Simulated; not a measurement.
# Ga2Se2 bilayer, AA': gap against applied field, fitted and tested on a withheld row

System: Ga2Se2 bilayer, AA', 4 Se and 4 Ga in the cell. Cell as run: a = 3.771, b = 3.771, c = 30.802 Å, angles 90.0, 90.0, 120.0°, 8 atoms. From the study “Ga2Se2 bilayer (AA') in a perpendicular field”.

Method: plane-wave DFT, PBE-D3(BJ), built-in PAW; response to a field along the normal, atoms held. The program's warnings: xc potential rough in thin density. Semilocal functionals give gaps that are too small, and excitons are not included. Spin-orbit coupling is left out.

The smaller of the gaps on the path and on the k-mesh, counted as 0 under 0.03 eV.

The table, with one value held back:

```csv
applied field (V/Å),gap (eV)
-0.4,1.3636
-0.3,1.4295
-0.2,1.4812
-0.1,1.5145
-0.05,1.5230
0,1.5259
0.05,1.5230
0.1,1.5145
0.2,?
0.3,1.4295
0.4,1.3636
```

What gap should the row at applied field = 0.2 V/Å hold? Fit a suitable law to the other rows.

**Law.** A field shifts band edges to first order where they sit on different layers and to second order through mixing, so the gap is fitted as a parabola in the field. In symbols, E_g = c0 + c1 F + c2 F², with gap in eV.

**Fit.** Least squares on 10 rows gives c0 = 1.52434, c1 = 8.6297e-4 and c2 = -1.01761.

```csv
applied field (V/Å),computed,fit,computed − fit
-0.4,1.3636,1.36118,0.00242
-0.3,1.4295,1.43250,-0.00300
-0.2,1.4812,1.48346,-0.00226
-0.1,1.5145,1.51408,0.00042
-0.05,1.5230,1.52175,0.00125
0,1.5259,1.52434,0.00156
0.05,1.5230,1.52184,0.00116
0.1,1.5145,1.51425,0.00025
0.3,1.4295,1.43301,-0.00351
0.4,1.3636,1.36187,0.00173
```

The linear term is 8.6e-4 eV per V/Å and the quadratic one -1.02 eV per (V/Å)².

**Prediction.** At applied field = 0.2 V/Å the law predicts 1.48381 eV. The computed value is 1.4812 eV, 0.00261 below the prediction (0.2 % of it). The row lies between fitted rows, so this is an interpolation. The miss is 1.3 times the rms residual of the fit, 0.00202.

Measured cost of this study's runs, whether or not they are used above (PBE-D3(BJ), GaSe, 8 atoms, k-mesh 12×12×1, cutoff 420 eV), all on 4 threads of Arm Neoverse V1, shared host:

| run | runs | wall time |
| --- | --- | --- |
| SCF, bands and DOS | 1 | 44 s |
| SCF and bands | 10 | 45 to 50 s each |

[Logs are printed without paths, hosts, clocks, repeated set-up lines and the standing remarks that a program may print on its own settings, such as how far it seeks lower states.]

[Hosts, paths, dates, database ids (printed as entryN), source tags and the programs' standing remarks are cut or masked in the printed files.]

[Maps of the electrostatic potential energy from the program leave out the sawtooth potential of an applied field or a dipole correction, so their vacuum need not be flat; planar profiles and work functions include it.]
